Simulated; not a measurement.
Related calculations, starting from AlN (honeycomb monolayer).

The cell holds 2 atoms: 1 Al and 1 N. Its edges and angles: a = 3.126 Å, b = 3.126 Å, c = 23.200 Å, α = 90.0°, β = 90.0°, γ = 120.0°. Vacuum lies along c.

```
Al N
1.0
     3.12646    0.00000    0.00000
    -1.56323    2.70759    0.00000
     0.00000    0.00000   23.20000
Al N
1 1
Direct
  0.33333 0.66667 0.50000
  0.66667 0.33333 0.50000
```

The structure was relaxed with PBE. The runs that relaxed it are not among those shown.

G0W0 on PBE, 6×6×1 mesh, PAW set soft_1 files, bands and screening cutoff raised together. Program: an electronic-structure code.

```tsv
run	1000 / bands	G0W0 gap (eV)
703 bands, 135 eV	1.422	5.448
180 bands, 54 eV	5.556	5.081
66 bands, 27 eV	15.15	4.962
```

Fit the values against 1000 / bands by a straight line and predict the withheld run, 384 bands, 90 eV (1000 / bands = 2.604). How good is the prediction?

Least squares: the means are x = 7.377 and y = 5.164 eV; Σ(x − x̄)(y − ȳ) = -3.107 and Σ(x − x̄)² = 99.22, so the slope is -0.03132.

G0W0: 5.395 −0.0313 x eV, with an r.m.s. residual of 0.101 eV. It predicts 5.313 eV; the run gave 5.309 eV, a miss of −0.004 eV, 1 % of the range of the series. The miss is well under the scatter of the fit, which is partly luck.

With all rows in place the slope between neighbours lies between -0.1173 and -0.01238, so the series is no line and its intercept is not to be trusted; the two rows nearest to it give 5.615 eV.

Limits: not at the basis limit; coarse mesh for a sheet.

Wall times in the study that this comes from, which may hold more runs than are used here (G0W0, PBE, AlN, 2 atoms, k-mesh 6×6×1, cutoff 420 eV, contour deformation), all on 4 threads of Arm Neoverse V1, shared host:

| empty bands | screening cutoff | wall time |
| --- | --- | --- |
| 380 | 90 eV | 91 s |
| 176 | 54 eV | 20 s |
| 62 | 27 eV | 5.3 s |
| 699 | 135 eV | 5.8 min |

[Paths, hosts, dates, memory and timing lines, banners, echoed tables and standing remarks are left out of the program output.]

[Logs are printed without paths, hosts, clocks, repeated set-up lines and the standing remarks that a program may print on its own settings, such as how far it seeks lower states.]

[Runs of the session that timed out or met a known fault of the program may be left out.]

[Cells called generated may have been cut or substituted from an entry of the Crystallography Open Database or the Materials Project.]

[Hosts, paths, dates, database ids (printed as entryN), source tags and the programs' standing remarks are cut or masked in the printed files.]
